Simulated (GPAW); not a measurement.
# Work function of W2NOS MXene monolayer at several levels, part 3 of 3

Aim: the work function of both faces of W2NOS MXene monolayer, and its spread over functionals and bases.

GPAW 26.7.0; GPAW, PAW setups; layer in a repeated cell with vacuum, relaxation of atoms and in-plane cell (the session's first sound run).

So far, upper work function (eV): step 3 (plane waves, PBE) 6.19; step 6 (self-consistent run: xc = "RPBE") 6.04; step 7 (OptPBE vdW: xc = "optPBE-vdW", GPAW, PAW setups, GPAW) 6.48; step 8 (self-consistent run: xc = "vdW-DF2", GPAW, PAW setups, GPAW) 6.70; step 9 (real-space grid: mode = "fd", PBE, GPAW) 6.20.

### 10. Atomic orbitals: mode = "lcao"

Atom-centred orbitals end a few angstrom from the surface, which tests how much the density's tail matters.

Input file run.py:

```python
import json
import numpy as np
from ase import Atoms
from gpaw import GPAW

slab = Atoms(
    ['S', 'W', 'N', 'W', 'O'],
    positions=[
        [0.00000, 1.68429, 8.00000],
        [1.45864, 0.84215, 9.68443],
        [-0.00000, -0.00000, 11.25166],
        [0.00000, 1.68429, 12.60232],
        [1.45864, 0.84215, 13.80437]],
    cell=[[2.91728, 0.0, 0.0], [-1.45864, 2.52644, 0.0], [0.0, 0.0, 21.8044]],
    pbc=[True, True, False])

slab.calc = GPAW(mode='lcao', basis='dzp', h=0.18, xc='PBE', kpts={'size': (12, 12, 1), 'gamma': True},
                 occupations={'name': 'fermi-dirac', 'width': 0.05}, nbands='120%',
                 convergence={'density': 1e-05}, maxiter=200,
                 poissonsolver={'dipolelayer': 'xy'},
                 symmetry={'tolerance': 1e-3}, txt='slab.txt')
result = {}
energy = slab.get_potential_energy()
fermi = slab.calc.get_fermi_level()
v = slab.calc.get_electrostatic_potential().mean((0, 1)) - fermi
n = slab.calc.get_pseudo_density().mean((0, 1))
L = slab.cell[2, 2]
z = np.arange(len(v)) * L / len(v)
low, high = slab.positions[:, 2].min(), slab.positions[:, 2].max()
below, above = np.interp([low - 5.8, high + 5.8], z, v)
slopes = [np.interp(x, z, np.gradient(v, z)) for x in (low - 5.8, high + 5.8)]
eps = np.array([[slab.calc.get_eigenvalues(k, s) for k in range(len(slab.calc.get_ibz_k_points()))]
                for s in range(slab.calc.get_number_of_spins())]) - fermi
top, bottom = eps[eps < 0].max(), eps[eps > 0].min()
dipole = slab.get_dipole_moment()[2]
print(f'energy {energy:.4f} eV, Fermi level {fermi:.4f} eV, dipole {dipole:.5f} e A')
print(f'potential 5.8 A off the faces, from the Fermi level: lower {below:.4f} eV, upper {above:.4f} eV')
print(f'slope of the potential there: lower {slopes[0]:.5f}, upper {slopes[1]:.5f} eV/A')
print(f'nearest levels on the mesh: {top:.4f} and {bottom:.4f} eV')
print('magnetic moment', round(slab.get_magnetic_moment(), 3))
result.update(energy=energy, fermi=fermi, dipole=dipole, below=below, above=above, slopes=slopes, edges=[top, bottom],
              z=z.tolist(), v=v.tolist(), n=n.tolist(), positions=slab.positions.tolist(),
              forces=slab.get_forces(apply_constraint=False).tolist(), moments=slab.get_magnetic_moments().tolist())
json.dump(result, open('result.json', 'w'))
```

On the command line:

```sh
$ OMP_NUM_THREADS=1 OPENBLAS_NUM_THREADS=1 python run.py
```

Elapsed: 5.4 min, on 1 thread of Arm Neoverse V1, shared host; peak memory 0.34 GiB.

This step gave:

| Quantity | Value |
| --- | --- |
| dipole along the normal | -0.06282 e·Å |
| levels nearest the Fermi level on the mesh | -0.08365, 0.01066 eV from the Fermi level |
| upper work function | 6.469 eV |
| lower work function | 4.927 eV |

The electrostatic potential energy of an electron (without an applied field's), less the Fermi level, planar mean oscillates, so the rows of the table below give means over windows of 1 Å about each position, cut where the curve ends. Its maxima inside the range that stand out by 2 % of the span (Å: eV): 8.7: -6.87, 10.7: -4.97, 11.7: -8.36, 13.4: -10.1. Its minima: 8.0: -23.8, 9.7: -29.2, 11.3: -14.4, 12.6: -30.2, 13.7: -12.4.

Table of electrostatic potential energy of an electron (without an applied field's), less the Fermi level, planar mean by z; means over each step:

```
z (Å)  electrostatic potential energy of an electron (without an applied field's), less the Fermi level, planar mean (eV)
    0                                                                                                                5.00
    1                                                                                                                4.93
    2                                                                                                                4.93
    3                                                                                                                4.93
    4                                                                                                                4.93
    5                                                                                                                4.92
    6                                                                                                                4.79
    7                                                                                                                1.18
    8                                                                                                               -16.8
    9                                                                                                               -13.2
   10                                                                                                               -20.6
   11                                                                                                               -9.20
   12                                                                                                               -15.8
   13                                                                                                               -20.4
   14                                                                                                               -5.38
   15                                                                                                                5.93
   16                                                                                                                6.45
   17                                                                                                                6.47
   18                                                                                                                6.47
   19                                                                                                                6.47
   20                                                                                                                6.47
   21                                                                                                                6.47
```

The upper face's work function is 6.469 eV, against 6.185 eV in the first plane-wave PBE run at this geometry.

### 11. All levels side by side

Times are for 1 thread of Arm Neoverse V1, shared host. Results by setting:

```
no.         run  upper work function (eV)  lower work function (eV)     time  memory (GiB)
  1          pw                     6.185                     4.926     85 s          0.25
  2      revPBE                     6.049                     4.822     84 s          0.25
  3         LDA                     6.568                     5.187     83 s          0.25
  4        RPBE                     6.044                     4.822     84 s          0.25
  5  optPBE vdW                     6.477                     5.176  1.7 min          0.41
  6     vdW DF2                     6.704                     5.333  1.8 min          0.41
  7          fd                     6.198                     4.922    5 min           0.7
  8        lcao                     6.469                     4.927  5.4 min          0.34
```

### 12. Side by side

Results and costs are gathered.

This step: comparison of work functions, dipole and cost (GPAW 26.7.0).

Ladder, by row:

```
      step  code  work function, upper (eV)  work function, lower (eV)  dipole (e Å)  wall time (s)  peak memory (GiB)  threads
        pw  GPAW                      6.185                      4.926      -0.05161          84.54               0.25        1
    revPBE  GPAW                      6.049                      4.822      -0.05031          84.26               0.25        1
       LDA  GPAW                      6.568                      5.187      -0.05659          82.86               0.25        1
      RPBE  GPAW                      6.044                      4.822       -0.0501          84.33               0.25        1
optPBE-vdW  GPAW                      6.477                      5.176      -0.05333          102.3               0.41        1
   vdW-DF2  GPAW                      6.704                      5.333      -0.05616          109.2               0.41        1
        fd  GPAW                      6.198                      4.922      -0.05196          300.8                0.7        1
      lcao  GPAW                      6.469                      4.927      -0.06282          326.5               0.34        1
```

### 13. What came out

| Quantity | Value |
| --- | --- |
| work function, upper and lower face | 6.185 and 4.926 eV |
| dipole along the normal | -0.0516 e Å |

With plane waves and PBE the work function is 6.19 eV on the upper face and 4.93 eV on the lower. The two faces differ by 1.3 eV, the step that the slab's dipole makes (e p/(ε0 A) gives 1.3 eV), so the dipole layer is needed. Over the sound runs of the table the upper face's work function spans 6.044 (RPBE) to 6.704 eV (vdW-DF2). Atomic orbitals miss the plane-wave value by 0.28 eV, since they describe the tail of the density in the vacuum poorly. The starting lattice was a guess from atomic radii; the relaxation moved it by -4 %. The relaxation of atoms and cell ran in a fully periodic cell without the dipole layer, so the atoms of this polar layer felt a small spurious field. The cell holds an odd number of electrons, so without spin polarisation it must come out metallic and without a moment, whatever its true state. The layer's cell and atoms come from the relaxation; spin-orbit coupling and temperature are left out.

[Logs are printed without paths, hosts, clocks, repeated set-up lines and the standing remarks that a program may print on its own settings, such as how far it seeks lower states.]

[Hosts, paths, dates, database ids (printed as entryN), source tags and the programs' standing remarks are cut or masked in the printed files.]
